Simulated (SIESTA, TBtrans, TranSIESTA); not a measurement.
**Transport through 2 layers of 1T-SnS2 between Y(111) leads, the lead typed as fcc**

Which level of theory is enough for the transmission of 2 layers of 1T-SnS2 between Y(111) leads, the lead typed as fcc? The current runs along the third cell vector; the first and last atoms are layers of the leads.

Method: PBE, numerical atomic orbitals (DZP), PseudoDojo norm-conserving files converted to PSML; other levels are named step by step, in the first sound run; inputs show where later runs differ, in SIESTA 5.4.2, TranSIESTA 5.4.2 and TBtrans 5.4.2.

### 1. The structure

The cell holds 18 atoms: 12 Y, 4 S and 2 Sn. Its edges and angles: a = 3.578 Å, b = 3.578 Å, c = 45.605 Å, α = 90.0°, β = 90.0°, γ = 60.0°. Regions: left electrode layer, 3 atoms (3 Y); scattering region, 12 atoms (6 Y, 4 S and 2 Sn); right electrode layer, 3 atoms (3 Y). The structure's axis is c.

As a file:

```xyz
18
Lattice="3.5780 0.0000 0.0000 1.7890 3.0986 0.0000 0.0000 0.0000 45.6053" Properties=species:S:1:pos:R:3 pbc="T T T"
Y     0.0000    0.0000    1.4607
Y     1.7890    1.0329    4.3821
Y     3.5780    2.0657    7.3035
Y     0.0000    0.0000   10.2249
Y     1.7890    1.0329   13.1463
Y     3.5780    2.0657   16.0677
S     0.0000    0.0000   18.3677
Sn    1.7890    1.0329   19.8477
S     3.5780    2.0657   21.3277
S     0.0000    0.0000   24.2777
Sn    1.7890    1.0329   25.7577
S     3.5780    2.0657   27.2377
Y     0.0000    0.0000   29.5377
Y     1.7890    1.0329   32.4591
Y     3.5780    2.0657   35.3804
Y     0.0000    0.0000   38.3018
Y     1.7890    1.0329   41.2232
Y     3.5780    2.0657   44.1446
```

### 2. The electrode

First the electrode alone: a periodic run of one principal layer, saved for the self-energies. Its Fermi level is the reference for all that follows.

ELEC.fdf

```
SystemLabel ELEC
NumberOfAtoms 3
NumberOfSpecies 3
%block ChemicalSpeciesLabel
  1 39 Y
  2 16 S
  3 50 Sn
%endblock ChemicalSpeciesLabel
LatticeConstant 1.0 Ang
%block LatticeVectors
  3.577960 0.000000 0.000000
  1.788980 3.098605 0.000000
  0.000000 0.000000 8.764177
%endblock LatticeVectors
AtomicCoordinatesFormat Ang
%block AtomicCoordinatesAndAtomicSpecies
  0.000000 0.000000 1.460696 1
  1.788980 1.032868 4.382089 1
  3.577960 2.065736 7.303481 1
%endblock AtomicCoordinatesAndAtomicSpecies
XC.Functional GGA
XC.Authors PBE
PAO.BasisSize DZP
PAO.EnergyShift 0.01 Ry
PAO.SplitNorm 0.15
Mesh.Cutoff 250 Ry
ElectronicTemperature 300 K
Spin non-polarized
MaxSCFIterations 200
SCF.MustConverge true
SCF.DM.Tolerance 0.0001
SCF.H.Tolerance 0.001 eV
SCF.Mixer.Method Pulay
SCF.Mixer.Weight 0.05
SCF.Mixer.History 10
WriteMullikenPop 1
%block kgrid.MonkhorstPack
  8 0 0 0.0
  0 8 0 0.0
  0 0 12 0.0
%endblock kgrid.MonkhorstPack
Diag.ParallelOverK true
TS.HS.Save true
TS.DE.Save true
```

The run is started by

```
$ OMP_NUM_THREADS=1 mpirun -n 2 siesta ELEC.fdf > dzp.lead.out
```

The program printed:

```text
[set-up: chosen lines alone; mixer, timer, moment and ruler lines and repeats of a warning are left out throughout]
                           *  WELCOME TO SIESTA  *
reinit: Reading from file ELEC.fdf
reinit: System Label: ELEC
Semicore shell(s) with  8 electrons included in the valence for Y
Semicore shell(s) with 10 electrons included in the valence for Sn
%block PAO.Basis                 # Define Basis set
# WARNING: This information might be incomplete!
Y                     5                    # Species label, number of l-shells
 n=4   0   1                         # n, l, Nzeta
   3.326
   1.000
 n=5   0   2                         # n, l, Nzeta
   8.245      6.267
   1.000      1.000
 n=4   1   1                         # n, l, Nzeta
   3.843
   1.000
 n=5   1   1                         # n, l, Nzeta
   8.245
   1.000
 n=4   2   2                         # n, l, Nzeta
   6.982      4.972
   1.000      1.000
S                     2                    # Species label, number of l-shells
 n=3   0   2                         # n, l, Nzeta
   4.449      3.085
   1.000      1.000
 n=3   1   2 P   1                   # n, l, Nzeta, Polarization, NzetaPol
   5.501      3.851
   1.000      1.000
Sn                    4                    # Species label, number of l-shells
 n=5   0   2                         # n, l, Nzeta
   5.669      4.110
   1.000      1.000
 n=5   1   2                         # n, l, Nzeta
   7.445      5.490
   1.000      1.000
 n=4   2   1                         # n, l, Nzeta
   3.320
   1.000
 n=5   2   1                         # n, l, Nzeta
   7.445
   1.000
%endblock PAO.Basis
siesta: System type = bulk
initatomlists: Number of atoms, orbitals, and projectors:      3    57    54
redata: Spin configuration                          = none
redata: Mesh Cutoff                                 =   250.0000 Ry
redata: Max. number of SCF Iter                     =      200
Total number of electrons:    33.000000
siesta: k-grid: Number of k-points = 424
Attempting to read DM from file... Failed...
InitMesh: MESH = 30 x 30 x 90 = 81000
InitMesh: Mesh cutoff (required, used) =   250.000   259.067 Ry
[...]
iscf     Eharris(eV)        E_KS(eV)     FreeEng(eV)     dDmax    Ef(eV) dHmax(eV)
   scf:    1    -3318.984704    -3328.215984    -3328.225332  1.662820 -4.197965  2.511267
   scf:    2    -3328.334598    -3328.275660    -3328.285046  0.012777 -4.219315  2.326535
   scf:    3    -3328.880440    -3328.637280    -3328.646940  0.152090 -4.497572  0.008615
   scf:    4    -3328.637305    -3328.637293    -3328.646951  0.000360 -4.496695  0.005028
   scf:    5    -3328.637395    -3328.637345    -3328.647017  0.002054 -4.496903  0.000685
   scf:    6    -3328.637345    -3328.637345    -3328.647017  0.000008 -4.496923  0.000598
SCF Convergence by DM+H criterion
max |DM_out - DM_in|         :     0.0000078223
max |H_out - H_in|      (eV) :     0.0005976570
SCF cycle converged after 6 iterations
[...]
siesta: E_KS(eV) =            -3328.6373
[...]
Max    0.000002    constrained
[...]
siesta: Final energy (eV):
siesta:  Band Struct. =    -824.357225
siesta:       Kinetic =     939.761382
siesta:       Hartree =     529.917988
siesta:         Edftu =       0.000000
siesta:       Eso     =       0.000000
siesta:    Ext. field =       0.000000
siesta:         Exch. =    -597.144228
siesta:         Corr. =     -50.478959
siesta:     Bulk bias =       0.000000
siesta:   Exch.-corr. =    -647.623187
siesta:  Ion-electron =   -2252.512992
siesta:       Ion-ion =   -1898.180535
siesta:       Ekinion =       0.000000
siesta: D3 dispersion =       0.000000
siesta:         Total =   -3328.637345
siesta:         Fermi =      -4.496923
[...]
WARNING: BASIS_ENTHALPY and BASIS_HARRIS_ENTHALPY files are deprecated. They will be removed in future releases.
[...]
Mulliken Atomic Populations:
Atom #   charge [q] valence [e]  Species
     1    -0.000000   11.000000  Y
     2     0.000000   11.000000  Y
     3    -0.000000   11.000000  Y
--------------------
 Total     0.000000
[...]
Job completed
Job completed
```

The job ended after 21 s (2 MPI ranks of Arm Neoverse N1, shared host; peak memory 0.41 GiB).

This step gave:

| Property | Result |
| --- | --- |
| free energy | -3328.6470 eV |
| Fermi energy | -4.497 eV |
| orbitals | 57 |
| largest coupling past the next principal layer | 0 eV |

SIESTA lists orbital radii in bohr. The longest on the lead's atoms, 8.24 bohr, is 4.36 Å, so two such orbitals overlap up to 8.73 Å; the nearest atoms of layers two apart are 11.87 Å apart. The projectors of the pseudopotentials let the Hamiltonian reach a little farther than the overlap.

A principal layer may touch only the next one. The stored Hamiltonian has no element past the next layer.

### 3. The junction at zero bias, case PBE, DZP

This step: PBE, numerical atomic orbitals (DZP), PseudoDojo norm-conserving files converted to PSML; open system by non-equilibrium Green functions (TranSIESTA 5.4.2).

The scattering region is made self-consistent with the leads attached; the density comes from a contour in the complex plane, and the charge is free to flow in or out.

DEV.fdf

```
SystemLabel DEV
NumberOfAtoms 18
NumberOfSpecies 3
%block ChemicalSpeciesLabel
  1 39 Y
  2 16 S
  3 50 Sn
%endblock ChemicalSpeciesLabel
LatticeConstant 1.0 Ang
%block LatticeVectors
  3.577960 0.000000 0.000000
  1.788980 3.098605 0.000000
  0.000000 0.000000 45.605316
%endblock LatticeVectors
AtomicCoordinatesFormat Ang
%block AtomicCoordinatesAndAtomicSpecies
  0.000000 0.000000 1.460696 1
  1.788980 1.032868 4.382089 1
  3.577960 2.065736 7.303481 1
  0.000000 0.000000 10.224873 1
  1.788980 1.032868 13.146266 1
  3.577960 2.065736 16.067658 1
  0.000000 0.000000 18.367658 2
  1.788980 1.032868 19.847658 3
  3.577960 2.065736 21.327658 2
  0.000000 0.000000 24.277658 2
  1.788980 1.032868 25.757658 3
  3.577960 2.065736 27.237658 2
  0.000000 0.000000 29.537658 1
  1.788980 1.032868 32.459050 1
  3.577960 2.065736 35.380443 1
  0.000000 0.000000 38.301835 1
  1.788980 1.032868 41.223227 1
  3.577960 2.065736 44.144620 1
%endblock AtomicCoordinatesAndAtomicSpecies
XC.Functional GGA
XC.Authors PBE
PAO.BasisSize DZP
PAO.EnergyShift 0.01 Ry
PAO.SplitNorm 0.15
Mesh.Cutoff 250 Ry
ElectronicTemperature 300 K
Spin non-polarized
MaxSCFIterations 200
SCF.MustConverge true
SCF.DM.Tolerance 0.002
SCF.H.Tolerance 0.03 eV
TS.SCF.DM.Tolerance 0.0001
TS.SCF.H.Tolerance 2.205e-04 Ry
SCF.Mixer.Method Pulay
SCF.Mixer.Weight 0.05
SCF.Mixer.History 10
WriteMullikenPop 1
%block kgrid.MonkhorstPack
  8 0 0 0.0
  0 8 0 0.0
  0 0 2 0.0
%endblock kgrid.MonkhorstPack
%block TS.Elecs
  Left
  Right
%endblock TS.Elecs
%block TS.Elec.Left
  HS ELEC.TSHS
  DM-init bulk
  chemical-potential Left
  semi-inf-direction -A3
  electrode-position 1
  bulk true
  Eta 0.0001 eV
  Out-of-core true
  tbt.Out-of-core false
%endblock TS.Elec.Left
%block TS.Elec.Right
  HS ELEC.TSHS
  DM-init bulk
  chemical-potential Right
  semi-inf-direction +A3
  electrode-position end -1
  bulk true
  Eta 0.0001 eV
  Out-of-core true
  tbt.Out-of-core false
%endblock TS.Elec.Right
%block TS.ChemPots
  Left
  Right
%endblock TS.ChemPots
%block TS.ChemPot.Left
  mu V/2
  contour.eq
    begin
      C-Left
      T-Left
    end
%endblock TS.ChemPot.Left
%block TS.Contour.C-Left
  part circle
  from -70.0 eV + V/2 to -10 kT + V/2
  points 40
  method g-legendre
%endblock TS.Contour.C-Left
%block TS.Contour.T-Left
  part tail
  from prev to inf
  points 10
  method g-fermi
%endblock TS.Contour.T-Left
%block TS.ChemPot.Right
  mu -V/2
  contour.eq
    begin
      C-Right
      T-Right
    end
%endblock TS.ChemPot.Right
%block TS.Contour.C-Right
  part circle
  from -70.0 eV - V/2 to -10 kT - V/2
  points 40
  method g-legendre
%endblock TS.Contour.C-Right
%block TS.Contour.T-Right
  part tail
  from prev to inf
  points 10
  method g-fermi
%endblock TS.Contour.T-Right
TS.Elecs.Neglect.Principal true
TS.Contours.Eq.Pole 2.5 eV
%block TS.Contours.nEq
  neq
%endblock TS.Contours.nEq
%block TS.Contour.nEq.neq
  part line
  from -|V|/2 - 5 kT to |V|/2 + 5 kT
  delta 0.02 eV
  method mid-rule
%endblock TS.Contour.nEq.neq
Diag.ParallelOverK true
SaveElectrostaticPotential true
DM.UseSaveDM true
SolutionMethod transiesta
TS.Voltage 0 eV
TS.SCF.dQ.Converge false
TS.Contours.nEq.Eta 0.005 eV
```

The run is started by

```
$ OMP_NUM_THREADS=1 mpirun -n 2 siesta DEV.fdf > dzp.scf0.out
```

The program printed:

```text
[set-up: chosen lines alone; mixer, timer, moment and ruler lines and repeats of a warning are left out throughout]
                           *  WELCOME TO SIESTA  *
reinit: Reading from file DEV.fdf
reinit: System Label: DEV
Semicore shell(s) with  8 electrons included in the valence for Y
Semicore shell(s) with 10 electrons included in the valence for Sn
# WARNING: This information might be incomplete!
siesta: System type = bulk
initatomlists: Number of atoms, orbitals, and projectors:     18   316   324
redata: Spin configuration                          = none
redata: Mesh Cutoff                                 =   250.0000 Ry
redata: Max. number of SCF Iter                     =      200
Total number of electrons:   184.000000
siesta: k-grid: Number of k-points = 77
Electrode: Left has very few k-points in the semi-infinite direction, at least 20 is recommended.
ts: Voltage                                         =    0.0000 Volts
ts: Electronic temperature                          =  300.000000 K
ts: Solution method                                 =    BTD
ts:           >> Electrodes <<
ts: >> Left
ts:   Semi-infinite direction for electrode         = negative wrt. E3
ts:   Chemical shift                                =    0.000000 eV
ts:   Electronic temperature                        =  300.000000 K
ts:   Bulk H, S in electrode region                 =    T
ts: >> Right
ts:   Semi-infinite direction for electrode         = positive wrt. E3
ts:   Chemical shift                                =    0.000000 eV
ts:   Electronic temperature                        =  300.000000 K
ts:   Bulk H, S in electrode region                 =    T
ts:            >> Residual contour <<
ts:    Number of poles                              =   16
ts:          >> Equilibrium contour <<
 Left principal cell is perfect!
 Right principal cell is perfect!
Attempting to read DM, EDM from TSDE file... Failed...
Attempting to read DM from file... Failed...
transiesta: Initialization run using siesta
InitMesh: MESH = 30 x 30 x 450 = 405000
InitMesh: Mesh cutoff (required, used) =   250.000   259.067 Ry
[...]
iscf     Eharris(eV)        E_KS(eV)     FreeEng(eV)     dDmax    Ef(eV) dHmax(eV)
   scf:    1   -18446.762152   -18698.350947   -18698.396821  1.670575 -4.078328167.284489
   scf:    2    16546.913308    -7671.460413    -7671.496768  2.052757 -7.536046**********
   scf:    3   -18660.745308   -18764.721064   -18764.769157  1.284843 -4.015216 58.542531
   scf:    4   -18710.566156   -18772.072287   -18772.112367  0.465526 -4.230502 90.117364
   scf:    5   -18790.444612   -18801.096795   -18801.146176  0.215588 -4.313466 16.040322
   scf:    6   -18797.188846   -18801.476295   -18801.524480  0.103099 -4.302406 18.188794
   scf:    7   -18782.089200   -18798.118758   -18798.170409  0.068156 -4.588108 34.099602
   scf:    8   -18799.253704   -18799.023574   -18799.075181  0.028208 -4.589527 32.208011
   scf:    9   -18804.885195   -18802.727894   -18802.778100  0.082430 -4.565190 16.892694
   scf:   10   -18764.611002   -18793.187220   -18793.239110  0.104305 -4.669668 57.653061
   scf:   11   -18806.652947   -18801.206482   -18801.258913  0.069921 -4.744540 30.608394
   scf:   12   -18714.116340   -18779.926250   -18779.974212  0.275360 -4.946432 83.034612
[... 42 further cycles ...]
ts-scf:   31   -21364.882775   -21364.848643   -21364.848643  0.000771 -4.939980  0.062900
ts-q:         D        E1        C1        E2        C2         dQ
ts-q:   117.124    32.134     0.872    32.134     0.871 -0.433E-04
ts-scf:   32   -21364.837567   -21364.843309   -21364.843309  0.001263 -4.939980  0.045688
ts-q:   117.124    32.134     0.872    32.134     0.870  0.285E-04
ts-scf:   33   -21364.849412   -21364.846338   -21364.846338  0.000479 -4.939980  0.041975
ts-q:   117.125    32.134     0.872    32.134     0.871  0.671E-03
ts-scf:   34   -21364.836795   -21364.841337   -21364.841337  0.000641 -4.939980  0.023264
ts-q:   117.125    32.134     0.871    32.134     0.870  0.395E-03
ts-scf:   35   -21364.827966   -21364.834753   -21364.834753  0.000228 -4.939980  0.031072
ts-q:   117.125    32.134     0.872    32.134     0.871  0.148E-02
ts-scf:   36   -21364.873851   -21364.853907   -21364.853907  0.000922 -4.939980  0.017480
ts-q:   117.127    32.134     0.871    32.134     0.870  0.729E-03
ts-scf:   37   -21364.832298   -21364.843382   -21364.843382  0.000641 -4.939980  0.018034
ts-q:   117.127    32.134     0.871    32.134     0.870  0.104E-02
ts-scf:   38   -21364.873813   -21364.858485   -21364.858485  0.000228 -4.939980  0.017562
ts-q:   117.127    32.134     0.870    32.134     0.869  0.577E-03
ts-scf:   39   -21364.825216   -21364.842025   -21364.842025  0.000328 -4.939980  0.008678
ts-q:   117.128    32.134     0.870    32.134     0.869  0.554E-03
ts-scf:   40   -21364.843385   -21364.842714   -21364.842714  0.000289 -4.939980  0.004324
ts-q:   117.127    32.134     0.870    32.134     0.870  0.815E-03
ts-scf:   41   -21364.842751   -21364.842636   -21364.842636  0.000705 -4.939980  0.003161
ts-q:   117.127    32.134     0.870    32.134     0.870  0.698E-03
ts-scf:   42   -21364.841472   -21364.842097   -21364.842097  0.000055 -4.939980  0.001651
SCF Convergence by DM+H criterion
max |DM_out - DM_in|         :     0.0000552343
max |H_out - H_in|      (eV) :     0.0016513975
     Q(TS) - Q(dev)          :     0.0006978639
SCF cycle converged after 42 iterations
[...]
siesta: E_KS(eV) =           -18804.5415
[...]
Max    3.421292    constrained
[...]
Max    3.421292    constrained
[...]
transiesta: Charge distribution, target =    184.00000
Total charge                  [Q]  :    184.00070
Device                        [D]  :    117.12728
Left                          [E1] :    32.13352
Left                 / device [C1] :     0.87012
Right                         [E2] :    32.13352
Right                / device [C2] :     0.86977
Other                         [O]  :      0.86648
Excess charge                [dQ]  :  6.97864E-04
[...]
siesta: Final energy (eV):
siesta:  Band Struct. =   -4296.554679
siesta:       Kinetic =    6752.372429
siesta:       Hartree =    5821.253014
siesta:         Edftu =       0.000000
siesta:       Eso     =       0.000000
siesta:    Ext. field =       0.000000
siesta:         Exch. =   -3838.818903
siesta:         Corr. =    -303.082579
siesta:     Bulk bias =       0.000000
siesta:   Exch.-corr. =   -4141.901482
siesta:  Ion-electron =  -19382.427694
siesta:       Ion-ion =   -7853.837744
siesta:       Ekinion =       0.000000
siesta: D3 dispersion =       0.000000
siesta:         Total =  -18804.541477
ts:         E-dN  =       0.000000
ts:     Band Stru =   -2628.682342
ts:       Kinetic =    4877.466539
ts:      Ion-elec =  -20067.822424
ts:         Total =  -21364.842097
siesta:         Fermi =      -4.939980
siesta: Atomic forces (eV/Ang):
siesta:      1   -0.000000   -0.000000    0.000208
siesta:      2   -0.000000   -0.000000   -0.004116
siesta:      3   -0.000002    0.000001   -0.206108
siesta:      4    0.000001   -0.000001   -0.012229
siesta:      5   -0.000000   -0.000090    0.197506
siesta:      6   -0.000019   -0.000012    0.437364
siesta:      7    0.000129    0.000076   -3.421254
siesta:      8    0.000051    0.000024    1.927757
siesta:      9   -0.000160   -0.000088    0.705944
siesta:     10    0.000155    0.000089   -0.706057
siesta:     11   -0.000042   -0.000029   -1.927658
siesta:     12   -0.000132   -0.000069    3.421292
siesta:     13    0.000017    0.000008   -0.437473
siesta:     14    0.000001   -0.000091   -0.197489
siesta:     15   -0.000000   -0.000002    0.014125
siesta:     16    0.000001    0.000002    0.204874
siesta:     17   -0.000000   -0.000000    0.003547
siesta:     18    0.000000    0.000000   -0.000231
siesta: ----------------------------------------
siesta:    Tot    0.000000   -0.000183    0.000003
[...]
WARNING: BASIS_ENTHALPY and BASIS_HARRIS_ENTHALPY files are deprecated. They will be removed in future releases.
[...]
Mulliken Atomic Populations:
Atom #   charge [q] valence [e]  Species
     1    -0.000000   11.000000  Y
     2     0.000032   10.999968  Y
     3    -0.001853   11.001853  Y
     4     0.004352   10.995648  Y
     5     0.000066   10.999934  Y
     6     0.014921   10.985079  Y
     7    -0.012747    6.012747  S
     8    -0.130504   14.130504  Sn
     9     0.125386    5.874614  S
    10     0.125393    5.874607  S
    11    -0.130527   14.130527  Sn
    12    -0.012742    6.012742  S
    13     0.014939   10.985061  Y
    14     0.000032   10.999968  Y
    15     0.004199   10.995801  Y
    16    -0.001669   11.001669  Y
    17     0.000024   10.999976  Y
    18     0.000000   11.000000  Y
--------------------
 Total    -0.000698
[...]
Job completed
Job completed
```

Elapsed: 13 min, on 2 MPI ranks; peak memory 0.69 GiB.

This step gave:

* orbitals: 316
* excess charge of the open region: 6.98e-4 e

The open region is not held to a fixed charge; it ends 7.0e-4 electron over neutrality, which is small. The largest force on an atom between the electrode layers and over 3 Å from them is 3.4 eV/Å, so this geometry lies far from its minimum at this level.

(Part 1 of 3 ends here.)

[Logs are printed without paths, hosts, clocks, repeated set-up lines and the standing remarks that a program may print on its own settings, such as how far it seeks lower states.]

[Hosts, paths, dates, database ids (printed as entryN), source tags and the programs' standing remarks are cut or masked in the printed files.]

[The hand estimate by Mott's formula is printed only where it lies within 25 % of the full integral.]
